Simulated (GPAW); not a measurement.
# Core-hole calculation of the C K edge in Fe2C (Pnnm), part 2 of 3

What does one-electron theory with a core hole give for the C K edge of Fe2C (Pnnm)?

GPAW 26.7.0; X-ray absorption from dipole matrix elements to empty bands, plane-wave PAW LDA.

So far. Step 2 (The field without a hole): The mesh shows no gap, so the system is treated as a metal and the core electron is put at the Fermi level (neutral cell).

### Step 4. Spectrum with XCH, C atom 5

The holes are 5.1 Å apart. In GPAW the data set carries the hole's charge, so charge=0 means a charged cell and charge=-1 a neutral one. The excited electron is kept in the cell, where it fills the lowest empty states and screens the hole. After the field has converged, empty bands are computed with the density fixed and the dipole matrix elements are summed.

The absorber has 4 Fe at 1.92 Å and 2 Fe at 1.94 Å (octahedral, site symmetry 2/m).

xas.py reads:

```python
import numpy as np
from ase import Atoms
from ase.parallel import parprint, paropen
from gpaw import GPAW, PW, FermiDirac, Mixer, MixerDif, setup_paths
from gpaw.test import gen
setup_paths.insert(0, '.')
gen('C', name='fch1s', xcname='LDA', corehole=(1, 0, 1), write_xml=True)
from gpaw.mpi import world
world.barrier()

atoms = Atoms('Fe8C4',
    cell=[[-4.271, 0, -2.835],
     [4.271, 0, -2.835],
     [0, -4.722, -2.835]],
    scaled_positions=[[0.7941505, 0.5471015, 0.158748],
     [0.2941505, 0.0471015, 0.158748],
     [0.7058495, 0.9528985, 0.841252],
     [0.2058495, 0.4528985, 0.841252],
     [0.7971015, 0.5441505, 0.658748],
     [0.2971015, 0.0441505, 0.658748],
     [0.2028985, 0.4558495, 0.341252],
     [0.7028985, 0.9558495, 0.341252],
     [0.75, 0.25, 0.5],
     [0.25, 0.75, 0.5],
     [0, 0, 0],
     [0.5, 0.5, 0]],
    magmoms=[4.0, 4.0, 4.0, 4.0, 4.0, 4.0, 4.0, 4.0, 0.0, 0.0, 0.0, 0.0],
    pbc=True)
atoms.calc = calc = GPAW(legacy_gpaw=True, mode=PW(430, force_complex_dtype=True), xc='LDA', setups={8: 'fch1s'},
    kpts={'size': (4, 4, 4), 'gamma': True}, occupations=FermiDirac(0.1),
    charge=-1, mixer=MixerDif(0.05, 8, 50), maxiter=150,
    convergence={'density': 0.0001, 'eigenstates': 1e-6}, txt='scf.txt')
energy = atoms.get_potential_energy() + calc.get_reference_energy()
ef = calc.get_fermi_level()
out = dict(energy=energy, fermi=ef, forces=atoms.get_forces().tolist(), magmoms=atoms.get_magnetic_moments().tolist())
parprint(f'all-electron energy {energy:.4f} eV, Fermi level {ef:.4f} eV')
ev = np.array([[calc.get_eigenvalues(k, s) for k in range(len(calc.get_ibz_k_points()))] for s in range(calc.get_number_of_spins())])
out['homo'], out['lumo'], out['counts'] = ev[ev < ef].max(), ev[ev > ef].min(), sorted(set((ev < ef).sum((0, 2)).tolist()))
out['filled'] = (ev[:, 0] < ef).sum(1).tolist()

from ase.units import Ha
from gpaw.xas import dipole_matrix_elements
nb = int(calc.get_number_of_electrons() / 2) + 111
top, nb = nb, nb + 8 + nb // 12
nscf = calc.fixed_density(kpts={'size': (5, 5, 5), 'gamma': True}, nbands=nb,
    convergence={'bands': top, 'eigenstates': 5e-3}, maxiter=60, txt='nscf.txt')
cell = atoms.cell.array
ops = [cell.T @ U.T @ np.linalg.inv(cell.T) for U in nscf.wfs.kd.symmetry.op_scc]
E = np.arange(-6, 34, 0.1)
fwhm = np.interp(E, [4, 25], [0.9, 3.5])
Y, X, zero, highest = 0, 0, 1e9, 1e9
for spin in range(nscf.get_number_of_spins()):
    wfs = nscf.wfs
    mine = wfs.bd.get_slice()  # this rank's bands
    A = dipole_matrix_elements(wfs.setups[8])
    eps = np.zeros((wfs.kd.nibzkpts, nb))
    d = np.zeros((3, A.shape[1], wfs.kd.nibzkpts, nb), complex)
    for kpt in wfs.kpt_u:
        if kpt.s == spin and 8 in kpt.P_ani:
            eps[kpt.k, mine] = kpt.eps_n * Ha
            d[:, :, kpt.k, mine] = (kpt.weight * wfs.nspins / 2) ** 0.5 * np.inner(A, kpt.P_ani[8])
    world.sum(eps)
    world.sum(d)
    T = np.einsum('amkn,bmkn->abkn', d, d.conj()).real
    T = sum(np.einsum('ai,ijkn,bj->abkn', R, T, R) for R in ops) / len(ops)
    empty = eps > ef
    zero, highest = min(zero, eps[empty].min()), min(highest, eps[:, top - 1].min())
    lines = [(eps, T, empty)] if spin == 0 else lines + [(eps, T, empty)]
for eps, T, empty in lines:
    f = np.einsum('aakn->akn', T).reshape(3, -1)
    x = eps.ravel() - zero
    w = np.interp(x, E, fwhm) / 2.35482
    g = np.exp(-0.5 * ((E[:, None] - x) / w) ** 2) / (w * (2 * np.pi) ** 0.5)
    Y = Y + (f * empty.ravel()) @ g.T
    X = X + (f * ~empty.ravel()) @ g.T
out.update(E=E.round(2).tolist(), xas=Y.tolist(), xes=X.tolist(), zero=zero, valid=highest - zero, nk=len(eps), nb=nb)
for i in range(0, len(E), 10):
    parprint(f'{E[i]:7.2f}', *(f'{v:10.3e}' for v in Y[:, i]))
import json
with paropen('out.json', 'w') as f:
    json.dump(out, f)
```

Run with:

```console
> OMP_NUM_THREADS=1 mpirun -n 4 gpaw python xas.py
```

Numbers of over 12 decimals in the logs are rounded to 6 here.

The log of the run:

```text
Input parameters:
  charge: -1
  convergence: {density: 0.0001,
                eigenstates: 1e-06}
  kpts: {gamma: True,
         size: (4, 4, 4)}
  maxiter: 150
  mixer: {backend: pulay,
          beta: 0.05,
          method: difference,
          nmaxold: 8,
          weight: 50}
  mode: {ecut: 430.0,
         force_complex_dtype: True,
         name: pw}
  occupations: {fixmagmom: False,
                name: fermi-dirac,
                width: 0.1}
  setups: {8: fch1s}

Initialize ...

[... PAW data sets ...]

Reference energy: -280237.234116  # eV

Spin-polarized calculation.
Initial magnetic moment: 32.000000

[... convergence settings ...]
Symmetries present (total): 2
  [... symmetry matrices ...]

64 k-points: 4 x 4 x 4 Monkhorst-Pack grid + [1/8,1/8,1/8]
24 k-points in the irreducible part of the Brillouin zone
       k-points in crystal coordinates                weights
   0:     0.00000000    0.00000000    0.00000000          1/64
   1:     0.00000000    0.00000000    0.25000000          2/64
   2:     0.00000000    0.00000000    0.50000000          1/64
   3:     0.25000000   -0.25000000   -0.25000000          2/64
   4:     0.25000000   -0.25000000    0.00000000          2/64
   5:     0.25000000   -0.25000000    0.25000000          2/64
   6:     0.25000000   -0.25000000    0.50000000          2/64
   7:     0.25000000    0.00000000   -0.25000000          4/64
   8:     0.25000000    0.00000000    0.00000000          4/64
   9:     0.25000000    0.00000000    0.25000000          4/64
          ...
  23:     0.50000000    0.50000000    0.50000000          1/64

Wave functions: Plane wave expansion
  Cutoff energy: 430.000 eV
  Number of coefficients (min, max): 2284, 2350
  Pulay-stress correction: 0.000000 eV/Ang^3 (de/decut=0.000000)
  Using FFTW library
  Wavefunction extrapolation:
    Improved wavefunction reuse through dual PAW basis

Occupation numbers: Fermi-Dirac:
  width: 0.1000  # eV

Eigensolver
   Davidson(niter=2)

Densities:
  Coarse grid: 27*27*27 grid
  Fine grid: 54*54*54 grid
  Total Charge: 0.000000

Density mixing:
  Method: difference
  Backend: pulay
  Linear mixing parameter: 0.05
  old densities: 8
  Width of damping distribution: 1.1
  Damping of long wavelength oscillations: 50

[... Hamiltonian set-up ...]
Number of atoms: 12
Number of atomic orbitals: 88
Number of bands in calculation: 72
Number of valence electrons: 81
Bands to converge: occupied

... initialized

Initializing position-dependent things.

Density initialized from atomic densities
Creating initial wave functions:
  72 bands from LCAO basis set

               C

            Fe
               C
                Fe
          Fe
            Fe
        C         C
               Fee
          Fe

               Fe

Atomic positions and initial magnetic moments

Positions:
   0 Fe    -1.055146   -0.749608   -4.252500    ( 0.0000,  0.0000,  4.0000)
   1 Fe    -1.055146   -0.749608   -1.417500    ( 0.0000,  0.0000,  4.0000)
   2 Fe     1.055146   -3.972392   -7.087500    ( 0.0000,  0.0000,  4.0000)
   3 Fe     1.055146   -3.972392   -4.252500    ( 0.0000,  0.0000,  4.0000)
   4 Fe    -1.080354   -3.110608   -5.670000    ( 0.0000,  0.0000,  4.0000)
   5 Fe    -1.080354   -3.110608   -2.835000    ( 0.0000,  0.0000,  4.0000)
   6 Fe     1.080354   -1.611392   -2.835000    ( 0.0000,  0.0000,  4.0000)
   7 Fe     1.080354   -1.611392   -5.670000    ( 0.0000,  0.0000,  4.0000)
   8 C     -2.135500   -2.361000   -4.252500    ( 0.0000,  0.0000,  0.0000)
   9 C      2.135500   -2.361000   -4.252500    ( 0.0000,  0.0000,  0.0000)
  10 C      0.000000    0.000000    0.000000    ( 0.0000,  0.0000,  0.0000)
  11 C      0.000000    0.000000   -2.835000    ( 0.0000,  0.0000,  0.0000)

Unit cell:
           periodic     x           y           z      points  spacing
[...]
8 C  ( 0.000000,  0.000000, -0.246378)
   9 C  ( 0.000000,  0.000000, -0.059217)
  10 C  ( 0.000000,  0.000000, -0.058679)
  11 C  ( 0.000000,  0.000000, -0.058679)

Energy contributions relative to reference atoms: (reference = -280237.234116)

Kinetic:        +79.003946
Potential:      -77.858758
External:        +0.000000
XC:            -145.222612
Entropy (-ST):   -0.363037
Local:           +1.405631
SIC:             +0.000000
--------------------------
Free energy:   -143.034829
Extrapolated:  -142.853311

Spin contamination: 2.062159 electrons
Showing only first 2 kpts
                      Up                     Down
 Kpt  Band  Eigenvalues  Occupancy  Eigenvalues  Occupancy
  0    38      9.34384    0.99997     10.83198    0.01316
  0    39      9.45593    0.99992     10.97572    0.00316
  0    40      9.46928    0.99991     10.98282    0.00294
  0    41      9.56813    0.99976     11.08266    0.00109

  1    38      9.30487    0.99998     10.83653    0.01258
  1    39      9.31324    0.99998     10.86583    0.00942
  1    40      9.32670    0.99998     10.87541    0.00856
  1    41      9.40603    0.99995     10.94967    0.00409

Fermi level: 10.40025

No gap
No difference between direct/indirect transitions

Forces in eV/Ang:
  0 Fe    0.09203   -0.07121    0.00000
  1 Fe    0.14565    0.12778    0.00000
  2 Fe   -0.09203    0.07121    0.00000
  3 Fe   -0.14565   -0.12778    0.00000
  4 Fe   -0.14980    0.01802    0.09523
  5 Fe   -0.14980    0.01802   -0.09522
  6 Fe    0.14980   -0.01802    0.09523
  7 Fe    0.14980   -0.01802   -0.09522
  8 C     0.00000    0.00000    0.00001
  9 C     0.00000    0.00000   -0.00000
 10 C     0.00000    0.00000    0.08238
 11 C     0.00000    0.00000   -0.08238
Scalar-relativistic atomic LDA calculation for C (Carbon, Z=6)
Core hole in 1s state (1s occupation: 1.0)
300 radial gridpoints.
|------------------------------------------------|
|------------------------------------------------|
[... the atom generator's iteration count ...]

Energy contributions:
-------------------------
Kinetic:      +26.191319
XC:            -3.250568
Potential:    -49.301465
-------------------------
Total:        -26.360713

state      eigenvalue         ekin         rmax
-----------------------------------------------
1s^1.0 :   -12.242791    17.075241        0.169
2s^2.0 :    -1.088966     2.357774        1.067
2p^2.0 :    -0.788324     2.200265        0.916
-----------------------------------------------
(units: Bohr and Hartree)

Generating PAW setup
Kinetic energy of the core from tauc = 17.083225
Cutoffs:
rc(s)=1.200
rc(p)=1.200
rc(d)=1.200
rc(vbar)=1.080
rc(comp)=1.200
rc(nct)=1.200

Kinetic energy of the core states: 17.075241
Charge: 1.0
Core electrons: 1.0
Valence electrons: 4.0
Pseudo-core charge: 0.009839
Shape function alpha=6.944
Pseudo-electron charge 3.948111
state    eigenvalue         norm
--------------------------------
2s(2) :    -1.088966     1.079442
*s    :    -0.088966
2p(2) :    -0.788324     0.889693
*p    :     0.211676
*d    :     0.000000
--------------------------------

Diagonalizing with gridspacing h=0.050

state   all-electron     PAW
-------------------------------
2s:      -1.088966    -1.089850
2p:      -0.788324    -0.789871
*d:                   -0.068511
*f:                   -0.014334
-------------------------------
<dir> UserWarning: Initial realspace grid (25,25,27) inconsistent with symmetries.
  warnings.warn(
<dir> UserWarning: Using symmetrized grid: (27,27,27).

  warnings.warn('Using symmetrized grid: ({},{},{}).\n'.format(*N_c))
<dir> UserWarning: Initial realspace grid (25,25,27) inconsistent with symmetries.
  warnings.warn(
<dir> UserWarning: Using symmetrized grid: (27,27,27).

  warnings.warn('Using symmetrized grid: ({},{},{}).\n'.format(*N_c))
<dir> UserWarning: Initial realspace grid (25,25,27) inconsistent with symmetries.
  warnings.warn(
<dir> UserWarning: Using symmetrized grid: (27,27,27).

  warnings.warn('Using symmetrized grid: ({},{},{}).\n'.format(*N_c))
<dir> UserWarning: Initial realspace grid (25,25,27) inconsistent with symmetries.
  warnings.warn(
<dir> UserWarning: Using symmetrized grid: (27,27,27).

  warnings.warn('Using symmetrized grid: ({},{},{}).\n'.format(*N_c))
all-electron energy -280380.0874 eV, Fermi level 10.4003 eV
  -6.00  2.928e-59  1.151e-58  6.510e-59
  -5.00  7.774e-43  2.897e-42  1.631e-42
  -4.00  2.300e-29  7.912e-29  4.465e-29
  -3.00  7.850e-19  2.382e-18  1.364e-18
  -2.00  3.288e-11  8.205e-11  4.874e-11
  -1.00  1.913e-06  3.584e-06  2.320e-06
  -0.00  2.533e-04  3.256e-04  2.249e-04
[...]
31.00  3.210e-04  2.143e-04  2.879e-04
  32.00  2.803e-04  1.810e-04  2.930e-04
  33.00  2.492e-04  1.717e-04  2.905e-04
[key lines of the parts left out:]
Converged after 36 iterations.
Dipole moment: (0.001957, -0.000000, 0.013139) |e|*Ang
```

It took 4 min on 4 MPI ranks of Intel Xeon Platinum 8375C at 2.90GHz (Ice Lake), shared host; peak memory 0.65 GiB; 16 min of CPU time.

The C K spectrum, C atom 5, excited-electron core hole (neutral cell) (energy from the lowest empty level; intensity scaled to a mean of 1 over the first 20 eV; polarised curves are means over the symmetry-equivalent atoms):

| E (eV) | isotropic | ε ∥ x | ε ∥ y | ε ∥ z |
| --- | --- | --- | --- | --- |
| -2.0 | 0.00 | 0.00 | 0.00 | 0.00 |
| -1.5 | 0.00 | 0.00 | 0.00 | 0.00 |
| -1.0 | 0.01 | 0.00 | 0.01 | 0.00 |
| -0.5 | 0.10 | 0.08 | 0.13 | 0.09 |
| 0.0 | 0.52 | 0.49 | 0.63 | 0.44 |
| 0.5 | 1.14 | 1.33 | 1.31 | 0.79 |
| 1.0 | 2.04 | 2.65 | 2.08 | 1.40 |
| 1.5 | 2.81 | 3.38 | 2.76 | 2.29 |
| 2.0 | 3.15 | 3.45 | 2.99 | 3.03 |
| 2.5 | 2.48 | 2.09 | 2.28 | 3.06 |
| 3.0 | 1.48 | 0.74 | 1.33 | 2.36 |
| 3.5 | 0.70 | 0.27 | 0.46 | 1.37 |
| 4.0 | 0.45 | 0.24 | 0.21 | 0.91 |
| 4.5 | 0.51 | 0.48 | 0.33 | 0.72 |
| 5.0 | 0.76 | 1.03 | 0.73 | 0.50 |
| 5.5 | 1.04 | 1.48 | 1.34 | 0.29 |
| 6.0 | 1.07 | 1.42 | 1.63 | 0.16 |
| 6.5 | 0.75 | 0.94 | 1.20 | 0.10 |
| 7.0 | 0.45 | 0.58 | 0.63 | 0.13 |
| 7.5 | 0.50 | 0.65 | 0.57 | 0.29 |
| 8.0 | 0.79 | 0.86 | 0.97 | 0.54 |
| 8.5 | 1.06 | 0.89 | 1.45 | 0.84 |
| 9.0 | 1.18 | 0.79 | 1.60 | 1.15 |
| 9.5 | 1.13 | 0.69 | 1.34 | 1.35 |
| 10.0 | 0.99 | 0.67 | 0.96 | 1.34 |
| 10.5 | 0.88 | 0.81 | 0.69 | 1.14 |
| 11.0 | 0.84 | 1.03 | 0.56 | 0.92 |
| 11.5 | 0.82 | 1.16 | 0.52 | 0.79 |
| 12.0 | 0.78 | 1.10 | 0.49 | 0.76 |
| 12.5 | 0.71 | 0.91 | 0.45 | 0.76 |
| 13.0 | 0.63 | 0.71 | 0.42 | 0.75 |
| 13.5 | 0.59 | 0.61 | 0.40 | 0.76 |
| 14.0 | 0.61 | 0.60 | 0.42 | 0.81 |
| 14.5 | 0.66 | 0.63 | 0.47 | 0.87 |
| 15.0 | 0.71 | 0.67 | 0.55 | 0.91 |
| 15.5 | 0.75 | 0.68 | 0.64 | 0.91 |
| 16.0 | 0.78 | 0.69 | 0.73 | 0.92 |
| 16.5 | 0.83 | 0.72 | 0.80 | 0.98 |
| 17.0 | 0.90 | 0.77 | 0.83 | 1.09 |
| 17.5 | 0.94 | 0.82 | 0.82 | 1.19 |
| 18.0 | 0.94 | 0.83 | 0.78 | 1.21 |
| 18.5 | 0.89 | 0.78 | 0.76 | 1.13 |
| 19.0 | 0.81 | 0.68 | 0.77 | 0.98 |
| 19.5 | 0.73 | 0.55 | 0.83 | 0.81 |
| 20.0 | 0.68 | 0.45 | 0.90 | 0.68 |
| 20.5 | 0.65 | 0.38 | 0.95 | 0.61 |
| 21.0 | 0.64 | 0.37 | 0.96 | 0.57 |
| 21.5 | 0.62 | 0.40 | 0.92 | 0.54 |
| 22.0 | 0.60 | 0.46 | 0.84 | 0.49 |
| 22.5 | 0.57 | 0.53 | 0.73 | 0.43 |
| 23.0 | 0.53 | 0.60 | 0.62 | 0.37 |
| 23.5 | 0.50 | 0.66 | 0.52 | 0.32 |
| 24.0 | 0.48 | 0.70 | 0.46 | 0.28 |
| 24.5 | 0.47 | 0.71 | 0.43 | 0.27 |
| 25.0 | 0.47 | 0.71 | 0.43 | 0.27 |
| 25.5 | 0.48 | 0.69 | 0.46 | 0.29 |
| 26.0 | 0.49 | 0.67 | 0.49 | 0.31 |
| 26.5 | 0.50 | 0.65 | 0.53 | 0.33 |
| 27.0 | 0.52 | 0.63 | 0.56 | 0.35 |
| 27.5 | 0.53 | 0.63 | 0.58 | 0.38 |
| 28.0 | 0.54 | 0.64 | 0.59 | 0.40 |
| 28.5 | 0.56 | 0.65 | 0.59 | 0.43 |
| 29.0 | 0.57 | 0.67 | 0.57 | 0.46 |
| 29.5 | 0.57 | 0.68 | 0.54 | 0.50 |
| 30.0 | 0.57 | 0.68 | 0.50 | 0.52 |
| 30.5 | 0.56 | 0.66 | 0.46 | 0.55 |
| 31.0 | 0.53 | 0.63 | 0.42 | 0.56 |
| 31.5 | 0.51 | 0.58 | 0.38 | 0.57 |
| 32.0 | 0.49 | 0.55 | 0.35 | 0.57 |

Main maxima below 24 eV (height): 1.9 eV (3.16), 5.8 eV (1.10), 9.1 eV (1.18) and 17.7 eV (0.95). A K edge sees empty p states; the first features are C p mixed into the empty d states of the Fe neighbours, and the broad ones above probably into the cations' higher empty bands.

The total-energy difference is 279.86 eV. The functional leaves an error in such absolute values: in the free atom LDA prices this hole 2.9 eV below PBE (computed apart), and PBE is itself good to a few eV.

### Step 5. Spectrum with FCH, C atom 5

The holes are 5.1 Å apart. In GPAW the data set carries the hole's charge, so charge=0 means a charged cell and charge=-1 a neutral one. The excited electron is left out and a uniform background balances the charge. After the field has converged, empty bands are computed with the density fixed and the dipole matrix elements are summed.

Changed against the first core-hole run: core hole to FCH.

Changes to xas.py since step 4:

```diff
@@ -30,3 +30,3 @@
     kpts={'size': (4, 4, 4), 'gamma': True}, occupations=FermiDirac(0.1),
-    charge=-1, mixer=MixerDif(0.05, 8, 50), maxiter=150,
+    charge=0, mixer=MixerDif(0.05, 8, 50), maxiter=150,
     convergence={'density': 0.0001, 'eigenstates': 1e-6}, txt='scf.txt')
```

The log of the run:

```text
Input parameters:
  convergence: {density: 0.0001,
                eigenstates: 1e-06}
  kpts: {gamma: True,
         size: (4, 4, 4)}
  maxiter: 150
  mixer: {backend: pulay,
          beta: 0.05,
          method: difference,
          nmaxold: 8,
          weight: 50}
  mode: {ecut: 430.0,
         force_complex_dtype: True,
         name: pw}
  occupations: {fixmagmom: False,
                name: fermi-dirac,
[...]
warnings.warn(
<dir> UserWarning: Using symmetrized grid: (27,27,27).

  warnings.warn('Using symmetrized grid: ({},{},{}).\n'.format(*N_c))
all-electron energy -280390.3999 eV, Fermi level 10.2089 eV
  -6.00  1.873e-59  9.977e-59  3.873e-59
  -5.00  5.204e-43  2.613e-42  1.041e-42
  -4.00  1.610e-29  7.397e-29  3.065e-29
  -3.00  5.762e-19  2.289e-18  1.015e-18
[...]
32.00  2.901e-04  1.864e-04  2.936e-04
  33.00  2.560e-04  1.709e-04  2.917e-04
[key lines of the parts left out:]
Converged after 31 iterations.
Dipole moment: (0.012694, -0.000000, 0.016253) |e|*Ang
Free energy:   -153.339385
Fermi level: 10.20885
```

Elapsed: 4.2 min, on 4 MPI ranks; peak memory 0.65 GiB.

| E (eV) | first run | this run |
| --- | --- | --- |
| -2.0 | 0.00 | 0.00 |
| -1.0 | 0.01 | 0.00 |
| 0.0 | 0.52 | 0.51 |
| 1.0 | 2.04 | 1.97 |
| 2.0 | 3.15 | 3.11 |
| 3.0 | 1.48 | 1.69 |
| 4.0 | 0.45 | 0.47 |
| 5.0 | 0.76 | 0.65 |
| 6.0 | 1.07 | 1.09 |
| 7.0 | 0.45 | 0.53 |
| 8.0 | 0.79 | 0.67 |
| 9.0 | 1.18 | 1.14 |
| 10.0 | 0.99 | 1.05 |
| 11.0 | 0.84 | 0.84 |
| 12.0 | 0.78 | 0.80 |
| 13.0 | 0.63 | 0.65 |
| 14.0 | 0.61 | 0.59 |
| 15.0 | 0.71 | 0.68 |
| 16.0 | 0.78 | 0.76 |
| 17.0 | 0.90 | 0.86 |
| 18.0 | 0.94 | 0.94 |
| 19.0 | 0.81 | 0.85 |
| 20.0 | 0.68 | 0.70 |
| 21.0 | 0.64 | 0.64 |
| 22.0 | 0.60 | 0.61 |
| 23.0 | 0.53 | 0.54 |
| 24.0 | 0.48 | 0.48 |
| 25.0 | 0.47 | 0.47 |
| 26.0 | 0.49 | 0.48 |
| 27.0 | 0.52 | 0.51 |
| 28.0 | 0.54 | 0.53 |
| 29.0 | 0.57 | 0.56 |
| 30.0 | 0.57 | 0.57 |
| 31.0 | 0.53 | 0.54 |
| 32.0 | 0.49 | 0.50 |

The scaled spectrum changes by 6 % r.m.s. The highest intensity below 16 eV goes from 1.9 eV (3.16) to 2.0 eV (3.11).

The photon energy of the zero moves by -0.10 eV.

(Part 2 of 3 ends here.)

[Banner, clock and machine lines of the logs are left out without a mark of their own.]

[Logs are printed without paths, hosts, clocks, repeated set-up lines and the standing remarks that a program may print on its own settings, such as how far it seeks lower states.]

[Hosts, paths, dates, database ids (printed as entryN), source tags and the programs' standing remarks are cut or masked in the printed files.]

[Lists of maxima count a maximum above −3 eV only where it reaches 4 % of the highest in the window and stands out from its surroundings by 2 % of it (1.5 % where it reaches 55 %); shoulders and weaker maxima are passed over, and of the rest the first, up to two pre-edge ones and the few strongest are named.]
